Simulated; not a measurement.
**CsLaSO: complex band structure**

Aim: relax a made-up compound, CsLaSO, and see how good a tunnel barrier it would be. It is built by putting S for part of the O in the CsLaO2 structure of space group P6_3/mmc, with the volume rescaled by atomic radii. The parent structure comes from the Materials Project.

Main program and level: unnamed code; PBE DFT, plane waves, PAW files, in the first sound run; inputs show where later runs differ.

The structure was built from a prototype and need not be the compound's stable phase.

### Step 1. Starting point

The structure is hexagonal, space group P6_3mc (No. 186). Conventional cell: a = 3.867 Å, b = 3.867 Å, c = 14.123 Å, α = 90.00°, β = 90.00°, γ = 120.00°. Nearest to Cs lie 3 O at 3.22 Å and 3 S at 3.22 Å. Nearest to La lie 3 S at 2.54 Å and 3 O at 2.54 Å. O has 3 La at 2.54 Å and 3 Cs at 3.22 Å nearest. Nearest to S lie 3 La at 2.54 Å and 3 Cs at 3.22 Å. It derives from CsLaO2. S for part of the O in the CsLaO2 structure of space group P6_3/mmc. Farther neighbours and most contacts between anions are not listed.

Coordinates:

```cif
data_structure
_symmetry_space_group_name_H-M 'P6_3mc'
_symmetry_Int_Tables_number 186
_cell_length_a 3.8669
_cell_length_b 3.8669
_cell_length_c 14.1230
_cell_angle_alpha 90.000
_cell_angle_beta 90.000
_cell_angle_gamma 120.000
_cell_volume 182.89
loop_
_atom_site_label
_atom_site_type_symbol
_atom_site_symmetry_multiplicity
_atom_site_Wyckoff_symbol
_atom_site_fract_x
_atom_site_fract_y
_atom_site_fract_z
_atom_site_occupancy
Cs1 Cs 2 b 0.66667 0.33333 0.25000 1
La1 La 2 a 0.00000 0.00000 0.50000 1
O1 O 2 b 0.66667 0.33333 0.91449 1
S1 S 2 b 0.66667 0.33333 0.58551 1
```

### Step 2. Cell and atoms at rest

The substituted atoms don't fit the parent's cell, so cell and atoms relax together. A small smearing keeps the run stable in case the gap closes on the way.

input.yaml reads:

```yaml
crystal:
  lattice:
    - [3.8669399353, 0.0, 0.0]
    - [-1.9334699676, 3.3488682189, 0.0]
    - [0.0, 0.0, 14.1229966777]
  atoms:
    - { symbol: Cs, position: [0.6666666667, 0.3333333333, 0.25] }
    - { symbol: Cs, position: [0.3333333333, 0.6666666667, 0.75] }
    - { symbol: La, position: [0.0, 0.0, 0.5] }
    - { symbol: La, position: [0.0, 0.0, 0.0] }
    - { symbol: O, position: [0.6666666667, 0.3333333333, 0.91449496] }
    - { symbol: S, position: [0.6666666667, 0.3333333333, 0.58550504] }
    - { symbol: S, position: [0.3333333333, 0.6666666667, 0.08550504] }
    - { symbol: O, position: [0.3333333333, 0.6666666667, 0.41449496] }
kpoints:
  mp_grid: { grid: [6, 6, 2] }
scf:
  occupations: { method: gaussian, width: 0.03 }
hamiltonian:
  xc: pbe
output:
  forces: true
  stress: true
relax:
  f_tol: 0.02
  max_steps: 60
  cell: {}
```

Command:

```
$ dft run input.yaml --threads 2 --pin off --max-ram 4096MiB --backend cpu --events-out ev --progress --plain --runs-dir out
```

Numbers of over 12 decimals in the logs are rounded to 6 here.

The log of the run:

```text
Engine: dft, x86_64-unknown-linux-gnu
Pseudopotentials: kind: paw
Pseudopotential: Cs, paw, valence charge 9, recommended cutoff 420 eV (normal), Cs.paw
Pseudopotential: La, paw, valence charge 11, recommended cutoff 420 eV (normal), La.paw
Pseudopotential: O, paw, valence charge 6, recommended cutoff 420 eV (normal), O.paw
Pseudopotential: S, paw, valence charge 6, recommended cutoff 420 eV (normal), S.paw
Functional definition: PBE
  parameter kappa = 0.804
  parameter beta = 0.066725
  exchange = pbe_x(kappa = kappa, mu = beta*pi^2/3)
  correlation = pbe_c(beta = beta)
Crystal: 8 atoms, lattice volume = 182.891 Å³
Basis set: ecut = 420 eV, 3599 PW (Γ), exchange–correlation on 54×54×192 points (8 copies of the dense FFT grid, shifted against one another)
Bands: 40, of which v1, the nominal top of the filled ones, is band 32 counted from 1 (31 counted from 0)
Symmetry: 12 space group operations
Space group: P63mc (ITA 186), of the structure as read, at distance tolerance 5.7e-5 Å
k-points: 14 of 72
Non-local potential: Cs, projectors of the file, l = 0: 3, l = 1: 2, l = 2: 2, l = 3: 2
Non-local potential: La, projectors of the file, l = 0: 3, l = 1: 2, l = 2: 2, l = 3: 3
Non-local potential: O, projectors of the file, l = 0: 2, l = 1: 2, l = 2: 1
Non-local potential: S, projectors of the file, l = 0: 2, l = 1: 2, l = 2: 2
PAW form: soft (Blöchl's): semilocal exchange-correlation on the pseudo side does not see the compensation charge
PAW one-centre angular grid: Cs, 194 points (default); XC on 64 Gauss nodes
PAW one-centre angular grid: La, 590 points (default); XC on 64 Gauss nodes
PAW one-centre angular grid: O, 110 points (default); XC on 64 Gauss nodes
PAW one-centre angular grid: S, 110 points (default); XC on 64 Gauss nodes
Initial density: superposition of atomic densities (neutral atoms: chi_scale 0, normalization atom), corrected by the library's trained network
Initial wavefunctions: pseudopotential atomic-orbital guess
Functional: x = pbe(κ = 0.804, μ = 0.219515), c = pbe(β = 0.066725)
SCF iter   1: F=—  HF=-26789.635338 eV  |F-HF|=—  |Δ(HF+E_count)|=         —  Δρ=1.77e-3  dr2=6.11e-3  ethr=1.77e-3  ⟨swp⟩=13.0  Hψ=3574  notcnv=0
preconditioner: auto → Resta (q_TF=auto, 2.290 Å⁻¹)  ε∞=4.1  [insulator: Δε(μ)=2.207 eV  Ē_g=12.056 eV  σ=0.030 eV  W_gap=1.00  n_scr=40 (ndim 8)  ℏωp=21.3 eV  f_vac=0.002  D(μ)=0.00/eV (n_scr^D=0)  ε∞_Penn≈4.1]
SCF iter   2: F=—  HF=-26789.634477 eV  |F-HF|=—  |Δ(HF+E_count)|=   8.61e-4  Δρ=9.34e-4  dr2=1.06e-3  ethr=9.55e-6  ⟨swp⟩=3.3  Hψ=1267  notcnv=0  defer=46
SCF iter   3: F=—  HF=-26789.635029 eV  |F-HF|=—  |Δ(HF+E_count)|=   5.53e-4  Δρ=4.01e-4  dr2=3.10e-4  ethr=1.66e-6  ⟨swp⟩=2.8  Hψ=919  notcnv=0  defer=46
SCF iter   4: F=—  HF=-26789.635241 eV  |F-HF|=—  |Δ(HF+E_count)|=   2.12e-4  Δρ=2.62e-4  dr2=1.54e-4  ethr=4.84e-7  ⟨swp⟩=2.0  Hψ=879  notcnv=0  defer=46
SCF iter   5: F=—  HF=-26789.635232 eV  |F-HF|=—  |Δ(HF+E_count)|=   9.14e-6  Δρ=7.36e-5  dr2=2.02e-5  ethr=2.40e-7  ⟨swp⟩=2.0  Hψ=626  notcnv=0  defer=46
SCF iter   6: F=—  HF=-26789.635291 eV  |F-HF|=—  |Δ(HF+E_count)|=   5.84e-5  Δρ=1.96e-5  dr2=6.60e-7  ethr=3.16e-8  ⟨swp⟩=2.0  Hψ=916  notcnv=0  defer=46
SCF iter   7: F=-26789.635291 eV  HF=-26789.635291 eV  |F-HF|=1.90e-8  |Δ(HF+E_count)|=   7.12e-7  Δρ=4.08e-6  dr2=4.69e-8  ethr=1.56e-10  ⟨swp⟩=3.4  Hψ=2379  notcnv=0
SCF 1 converged in 7 iterations: F = -26789.635291 eV  dr2 = 4.69e-8
  greatest PAW one-centre occupation: 0.972 electrons in one spin orbital (limit 2), on the La atom at site 3 (counted from 0), in its partial waves of l = 0
relax step   1: F+E_penalty+E_count = -26789.63529136 eV  Δ(F+E_penalty+E_count) = +0.000e0 eV  max|allowed force component| = 5.692e0 eV/Å  Δτ_max = 0.0000 Å  P = +17.016 GPa  Ω = 182.891 Å³  (7 SCF iters, dr2 threshold 1.00e-7 eV, accepted)
Crystal: 8 atoms, lattice volume = 195.206 Å³
Basis set: ecut = 420 eV, 3865 PW (Γ), exchange–correlation on 54×54×192 points (8 copies of the dense FFT grid, shifted against one another)
Initial density: handed on by an earlier stage of this run
Initial wavefunctions: those handed on with the density
iter 1 solved again at ethr=1.44e-3 eV; its pass at ethr=3.10e-3 eV (dr2=9.21e-1 eV) is discarded
SCF iter   1: F=—  HF=-26792.804241 eV  |F-HF|=—  |Δ(HF+E_count)|=         —  Δρ=1.58e-2  dr2=9.24e-1  ethr=1.44e-3  ⟨swp⟩=1.1  Hψ=3715  notcnv=0
preconditioner: auto → Resta (q_TF=auto, 2.266 Å⁻¹)  ε∞=4.2  [insulator: Δε(μ)=2.438 eV  Ē_g=11.183 eV  σ=0.030 eV  W_gap=1.00  n_scr=52 (ndim 8)  ℏωp=19.9 eV  f_vac=0.005  D(μ)=0.00/eV (n_scr^D=0)  ε∞_Penn≈4.2]
SCF iter   2: F=—  HF=-26792.636235 eV  |F-HF|=—  |Δ(HF+E_count)|=   1.68e-1  Δρ=9.05e-3  dr2=1.59e-1  ethr=1.44e-3  ⟨swp⟩=5.4  Hψ=1216  notcnv=0  defer=10
SCF iter   3: F=—  HF=-26792.612454 eV  |F-HF|=—  |Δ(HF+E_count)|=   2.38e-2  Δρ=4.22e-3  dr2=4.48e-2  ethr=2.49e-4  ⟨swp⟩=2.9  Hψ=1135  notcnv=0  defer=50
SCF iter   4: F=—  HF=-26792.607266 eV  |F-HF|=—  |Δ(HF+E_count)|=   5.19e-3  Δρ=1.12e-3  dr2=1.69e-3  ethr=7.00e-5  ⟨swp⟩=4.0  Hψ=927  notcnv=0  defer=50
SCF iter   5: F=—  HF=-26792.608080 eV  |F-HF|=—  |Δ(HF+E_count)|=   8.14e-4  Δρ=2.01e-4  dr2=1.05e-4  ethr=2.64e-6  ⟨swp⟩=2.4  Hψ=1064  notcnv=0  defer=49
SCF iter   6: F=—  HF=-26792.608125 eV  |F-HF|=—  |Δ(HF+E_count)|=   4.51e-5  Δρ=6.19e-5  dr2=1.25e-5  ethr=1.65e-7  ⟨swp⟩=2.0  Hψ=897  notcnv=0  defer=49
SCF iter   7: F=—  HF=-26792.608137 eV  |F-HF|=—  |Δ(HF+E_count)|=   1.13e-5  Δρ=2.52e-5  dr2=2.03e-6  ethr=1.95e-8  ⟨swp⟩=2.0  Hψ=824  notcnv=0  defer=49
SCF iter   8: F=-26792.608137 eV  HF=-26792.608137 eV  |F-HF|=4.59e-8  |Δ(HF+E_count)|=   5.59e-7  Δρ=4.49e-6  dr2=5.12e-8  ethr=1.25e-9  ⟨swp⟩=4.7  Hψ=1990  notcnv=0
SCF 2 converged in 8 iterations: F = -26792.608137 eV  dr2 = 5.12e-8
relax step   2: F+E_penalty+E_count = -26792.60813712 eV  Δ(F+E_penalty+E_count) = -2.973e0 eV  max|allowed force component| = 1.730e0 eV/Å  Δτ_max = 0.1949 Å  P = +5.981 GPa  Ω = 195.206 Å³  energy of the carried Pulay correction = -9.819e-3 eV  (8 SCF iters, dr2 threshold 8.00e-7 eV, accepted)
Crystal: 8 atoms, lattice volume = 204.634 Å³
Basis set: ecut = 420 eV, 4059 PW (Γ), exchange–correlation on 54×54×192 points (8 copies of the dense FFT grid, shifted against one another)
iter 1 solved again at ethr=3.12e-4 eV; its pass at ethr=3.10e-3 eV (dr2=2.00e-1 eV) is discarded
SCF iter   1: F=—  HF=-26793.111548 eV  |F-HF|=—  |Δ(HF+E_count)|=         —  Δρ=6.82e-3  dr2=1.99e-1  ethr=3.12e-4  ⟨swp⟩=1.1  Hψ=4228  notcnv=0
preconditioner: auto → Resta (q_TF=auto, 2.248 Å⁻¹)  ε∞=4.1  [insulator: Δε(μ)=2.263 eV  Ē_g=11.061 eV  σ=0.030 eV  W_gap=1.00  n_scr=52 (ndim 8)  ℏωp=19.4 eV  f_vac=0.006  D(μ)=0.00/eV (n_scr^D=0)  ε∞_Penn≈4.1]
SCF iter   2: F=—  HF=-26793.076535 eV  |F-HF|=—  |Δ(HF+E_count)|=   3.50e-2  Δρ=3.68e-3  dr2=3.28e-2  ethr=3.11e-4  ⟨swp⟩=5.9  Hψ=1138  notcnv=0  defer=4
SCF iter   3: F=—  HF=-26793.074313 eV  |F-HF|=—  |Δ(HF+E_count)|=   2.22e-3  Δρ=2.39e-3  dr2=1.15e-2  ethr=5.12e-5  ⟨swp⟩=4.2  Hψ=1195  notcnv=0  defer=7
SCF iter   4: F=—  HF=-26793.073454 eV  |F-HF|=—  |Δ(HF+E_count)|=   8.59e-4  Δρ=6.41e-4  dr2=9.10e-4  ethr=1.79e-5  ⟨swp⟩=2.4  Hψ=872  notcnv=0  defer=14
SCF iter   5: F=—  HF=-26793.073956 eV  |F-HF|=—  |Δ(HF+E_count)|=   5.01e-4  Δρ=1.30e-4  dr2=5.27e-5  ethr=1.42e-6  ⟨swp⟩=2.5  Hψ=982  notcnv=0  defer=18
SCF iter   6: F=—  HF=-26793.074274 eV  |F-HF|=—  |Δ(HF+E_count)|=   3.18e-4  Δρ=3.96e-5  dr2=4.79e-6  ethr=8.23e-8  ⟨swp⟩=2.0  Hψ=858  notcnv=0  defer=18
SCF iter   7: F=-26793.074278 eV  HF=-26793.074278 eV  |F-HF|=1.87e-7  |Δ(HF+E_count)|=   4.00e-6  Δρ=1.00e-5  dr2=3.05e-7  ethr=1.25e-9  ⟨swp⟩=5.2  Hψ=2338  notcnv=0
SCF 3 converged in 7 iterations: F = -26793.074278 eV  dr2 = 3.05e-7
relax step   3: F+E_penalty+E_count = -26793.07427800 eV  Δ(F+E_penalty+E_count) = -4.661e-1 eV  max|allowed force component| = 1.433e-1 eV/Å  Δτ_max = 0.0897 Å  P = +1.617 GPa  Ω = 204.634 Å³  energy of the carried Pulay correction = -1.692e-2 eV  (7 SCF iters, dr2 threshold 8.00e-7 eV, accepted)
[...]
relax step   4: F+E_penalty+E_count = -26793.10101286 eV  Δ(F+E_penalty+E_count) = -2.673e-2 eV  max|allowed force component| = 1.273e-1 eV/Å  Δτ_max = 0.0630 Å  P = -0.461 GPa  Ω = 213.792 Å³  energy of the carried Pulay correction = -2.349e-2 eV  (7 SCF iters, dr2 threshold 8.00e-7 eV, accepted)
[...]
relax step   5: F+E_penalty+E_count = -26793.11196886 eV  Δ(F+E_penalty+E_count) = -1.096e-2 eV  max|allowed force component| = 1.470e-2 eV/Å  Δτ_max = 0.0167 Å  P = -0.082 GPa  Ω = 211.619 Å³  energy of the carried Pulay correction = -2.196e-2 eV  (6 SCF iters, dr2 threshold 8.00e-7 eV, accepted)
[...]
relax step   6: F+E_penalty+E_count = -26793.11224481 eV  Δ(F+E_penalty+E_count) = -2.760e-4 eV  max|allowed force component| = 1.259e-2 eV/Å  Δτ_max = 0.0012 Å  P = -0.024 GPa  Ω = 211.412 Å³  energy of the carried Pulay correction = -2.181e-2 eV  (5 SCF iters, dr2 threshold 1.94e-8 eV, accepted)
[...]
relax step   7: F+E_penalty+E_count = -26793.16433976 eV  Δ(F+E_penalty+E_count) = -5.209e-2 eV  max|allowed force component| = 1.265e-2 eV/Å  Δτ_max = 0.0000 Å  P = +0.341 GPa  Ω = 211.412 Å³  stress off target by 4.70e-1 GPa  SCF on the basis re-selected at this cell (its energy is not comparable with the rows above)  (8 SCF iters)
[...]
relax step   8: F+E_penalty+E_count = -26793.16515065 eV  Δ(F+E_penalty+E_count) = -8.109e-4 eV  max|allowed force component| = 2.512e-2 eV/Å  Δτ_max = 0.0122 Å  P = -0.042 GPa  Ω = 213.677 Å³  energy of the carried Pulay correction = -1.654e-3 eV  (6 SCF iters, dr2 threshold 5.53e-7 eV, accepted)
[...]
relax step   9: F+E_penalty+E_count = -26793.16572758 eV  Δ(F+E_penalty+E_count) = -5.769e-4 eV  max|allowed force component| = 6.261e-3 eV/Å  Δτ_max = 0.0031 Å  P = -0.002 GPa  Ω = 213.409 Å³  energy of the carried Pulay correction = -1.452e-3 eV  (6 SCF iters, dr2 threshold 5.61e-8 eV, accepted)
iter 1 solved again at ethr=1.38e-6 eV; its pass at ethr=3.10e-3 eV (dr2=8.86e-4 eV) is discarded
SCF iter   1: F=—  HF=-26793.167098 eV  |F-HF|=—  |Δ(HF+E_count)|=         —  Δρ=5.05e-5  dr2=5.79e-7  ethr=1.38e-6  ⟨swp⟩=3.8  Hψ=4678  notcnv=0
eigensolver tolerance schedule: the retry pair's looser diagonalisation over-reported the residual by 1528.35 of it (diagonalisation noise at 2.15 of the residual, at the tolerance the schedule requests for it); recorded, not acted on — ethr = c·dr2/N_el stays at c = 1.0e-1
preconditioner: auto → Resta (q_TF=auto, 2.232 Å⁻¹)  ε∞=4.0  [insulator: Δε(μ)=2.476 eV  Ē_g=10.907 eV  σ=0.030 eV  W_gap=1.00  n_scr=52 (ndim 8)  ℏωp=19.0 eV  f_vac=0.007  D(μ)=0.00/eV (n_scr^D=0)  ε∞_Penn≈4.0]
SCF iter   2: F=—  HF=-26793.167216 eV  |F-HF|=—  |Δ(HF+E_count)|=   1.18e-4  Δρ=2.55e-5  dr2=3.27e-7  ethr=9.05e-10  ⟨swp⟩=3.0  Hψ=1161  notcnv=0
SCF iter   3: F=—  HF=-26793.167228 eV  |F-HF|=—  |Δ(HF+E_count)|=   1.11e-5  Δρ=1.36e-5  dr2=5.79e-8  ethr=5.11e-10  ⟨swp⟩=2.0  Hψ=910  notcnv=0
SCF iter   4: F=—  HF=-26793.167231 eV  |F-HF|=—  |Δ(HF+E_count)|=   3.91e-6  Δρ=7.61e-7  dr2=7.73e-10  ethr=9.05e-11  ⟨swp⟩=2.0  Hψ=970  notcnv=0
SCF iter   5: F=—  HF=-26793.167231 eV  |F-HF|=—  |Δ(HF+E_count)|=   1.35e-9  Δρ=3.18e-7  dr2=1.62e-10  ethr=1.21e-12  ⟨swp⟩=2.0  Hψ=982  notcnv=0
SCF iter   6: F=-26793.167231 eV  HF=-26793.167231 eV  |F-HF|=1.46e-11  |Δ(HF+E_count)|=  2.33e-10  Δρ=6.68e-8  dr2=1.67e-11  ethr=1.00e-12  ⟨swp⟩=4.4  Hψ=1994  notcnv=0
SCF 10 converged in 6 iterations: F = -26793.167231 eV  dr2 = 1.67e-11
relax step  10: F+E_penalty+E_count = -26793.16723142 eV  Δ(F+E_penalty+E_count) = -1.504e-3 eV  max|allowed force component| = 6.273e-3 eV/Å  Δτ_max = 0.0000 Å  P = +0.000 GPa  Ω = 213.409 Å³  stress off target by 1.01e-2 GPa  SCF on the basis re-selected at this cell (its energy is not comparable with the rows above)  (6 SCF iters)
basis re-selected at this cell: Δ(F+E_penalty+E_count) = -1.504e-3 eV, ΔP = +0.002 GPa vs the last step (what re-selecting the basis moved, of the pressure what is left beyond the Pulay correction that the steps carried, after the strain that the cell walked since its last selection, with what the two solves' SCF thresholds leave and, on support functions, any second-order correction that the steps lacked; it is no m [...]
SCF converged after 6 iterations
Free energy (F): -26793.167231 eV
Harris-Foulkes:  -26793.167231 eV  (|F-HF|=1.46e-11)
Internal energy: -26793.167231 eV  (E = F + TS)
E sigma→0 (E₀):  -26793.167231 eV
Fermi energy:    8.331709 eV
--- Per-component energies (eV) ---
  E_band       = -159.043421
  E_kinetic    = 1233.336358
  E_local      = -2461.961497  (includes V_loc(G=0)·N_el)
  E_nonlocal   = 405.977476
  E_hartree    = 915.587047
  E_xc         = -973.456737
  E_vxc        = -916.804948  (∫ρ·V_xc dr)
  E_paw        = -22483.667022  (= ΣΔE_a)
  E_vpaw       = -250.769561  (= ΣTr[D̂ρ^β])
  E_aug_tail   = 0.004748  (compensation charges beyond the density's cutoff)
  E_ewald      = -3428.987605
  E_smearing   = -0.000000  (= −TS)
  E_closure    = 0.000000  (closes the sum)
  Σ components = -26793.167231   (vs F -26793.167231, Δ=0.00e0)
--- Forces (eV/Å), atoms counted from 1 ---
  atom   1  Cs     0.00000000    -0.00000000    -0.00094070
  atom   2  Cs    -0.00000000     0.00000000    -0.00094070
  atom   3  La     0.00000000    -0.00000000    -0.00519896
  atom   4  La    -0.00000000     0.00000000    -0.00519896
  atom   5  O      0.00000000    -0.00000000     0.00627301
  atom   6  S     -0.00000000     0.00000000    -0.00013343
  atom   7  S      0.00000000    -0.00000000    -0.00013343
  atom   8  O     -0.00000000     0.00000000     0.00627301
  max |Σ_I F_I| component: 1.81e-7 eV/Å
--- Stress (GPa, compression-positive) ---
       -0.004321      -0.000000       0.000000
       -0.000000      -0.004321      -0.000000
        0.000000      -0.000000       0.010122
  P = ⅓ Tr σ = 0.0005 GPa (0.005 kbar)
--- Relaxed structure (8 steps of the walk, 8 accepted, 2 SCFs on fresh bases) ---
  F+E_penalty+E_count = -26793.16723142 eV   max|allowed force component| = 6.273e-3 eV/Å   (the final SCF, on the basis selected at the relaxed cell)
  cell:  # Å, volume = 213.4092 Å³
    - [4.011917, -2.994974846424043e-11, -1.8016633203934094e-17]
    - [-2.005959, 3.474422, 9.319568372451983e-18]
    - [-6.58010869418638e-17, 1.3126248734834255e-18, 15.310121]
  atoms:
    - { symbol: Cs, position: [0.666667, 0.333333, 0.250699] }
    - { symbol: Cs, position: [0.333333, 0.666667, 0.750699] }
    - { symbol: La, position: [2.5472705189262623e-18, 0, 0.481154] }
    - { symbol: La, position: [2.5472705189262735e-18, 0, -0.018846] }
    - { symbol: O, position: [0.666667, 0.333333, 0.921313] }
    - { symbol: S, position: [0.666667, 0.333333, 0.596834] }
    - { symbol: S, position: [0.333333, 0.666667, 0.096834] }
    - { symbol: O, position: [0.333333, 0.666667, 0.421313] }
```

Elapsed: 26 s, on 2 threads of Intel Xeon 6975P-C (Granite Rapids), shared host; peak memory 0.57 GiB.

Relaxation path:

| step | energy less that of the first step (eV) | largest force component (eV/Å) | pressure (GPa) | volume (Å³) |
| --- | --- | --- | --- | --- |
| 1 | 0.0000 | 5.6917 | 17.02 | 182.89 |
| 2 | -2.9728 | 1.7297 | 5.98 | 195.21 |
| 3 | -3.4390 | 0.1433 | 1.62 | 204.63 |
| 4 | -3.4657 | 0.1273 | -0.46 | 213.79 |
| 5 | -3.4767 | 0.0147 | -0.08 | 211.62 |
| 6 | -3.4770 | 0.0126 | -0.02 | 211.41 |
| 7* | -3.5290 | 0.0126 | 0.34 | 211.41 |
| 8 | -3.5299 | 0.0251 | -0.04 | 213.68 |
| 9 | -3.5304 | 0.0063 | 0.00 | 213.41 |
| 10* | -3.5319 | 0.0063 | 0.00 | 213.41 |

Relaxation steps marked * repeat the geometry before them on a plane-wave basis chosen anew for their cell, so energy and pressure can jump there.

The run keeps the 12 symmetry operations that it works with, so distortions that break them were not tested.

| conventional cell, symmetrised | before | after | change |
| --- | --- | --- | --- |
| a (Å) | 3.867 | 4.012 | +3.7 % |
| b (Å) | 3.867 | 4.012 | +3.7 % |
| c (Å) | 14.123 | 15.310 | +8.4 % |
| volume (Å³/atom) | 22.86 | 26.68 | +16.7 % |

The atoms that moved most (Å, as changes of fractional coordinates times the final cell):

| atom | dx | dy | dz | length |
| --- | --- | --- | --- | --- |
| La4 | 0.000 | 0.000 | -0.289 | 0.289 |
| La3 | 0.000 | 0.000 | -0.289 | 0.289 |
| S6 | 0.000 | 0.000 | 0.173 | 0.173 |
| S7 | 0.000 | 0.000 | 0.173 | 0.173 |
| O8 | 0.000 | 0.000 | 0.104 | 0.104 |
| O5 | 0.000 | 0.000 | 0.104 | 0.104 |
| Cs1 | 0.000 | 0.000 | 0.011 | 0.011 |
| Cs2 | 0.000 | 0.000 | 0.011 | 0.011 |

Numbers from this step:

| Item | Value |
| --- | --- |
| free energy | -26793.1672 eV |
| Fermi energy | 8.332 eV |
| pressure | 4.94e-4 GPa |

The largest force component on a free atom ends at 0.0063 eV/Å.

(Part 1 of 3 ends here.)

[Logs are printed without paths, hosts, clocks, repeated set-up lines and the standing remarks that a program may print on its own settings, such as how far it seeks lower states.]

[Hosts, paths, dates, database ids (printed as entryN), source tags and the programs' standing remarks are cut or masked in the printed files.]
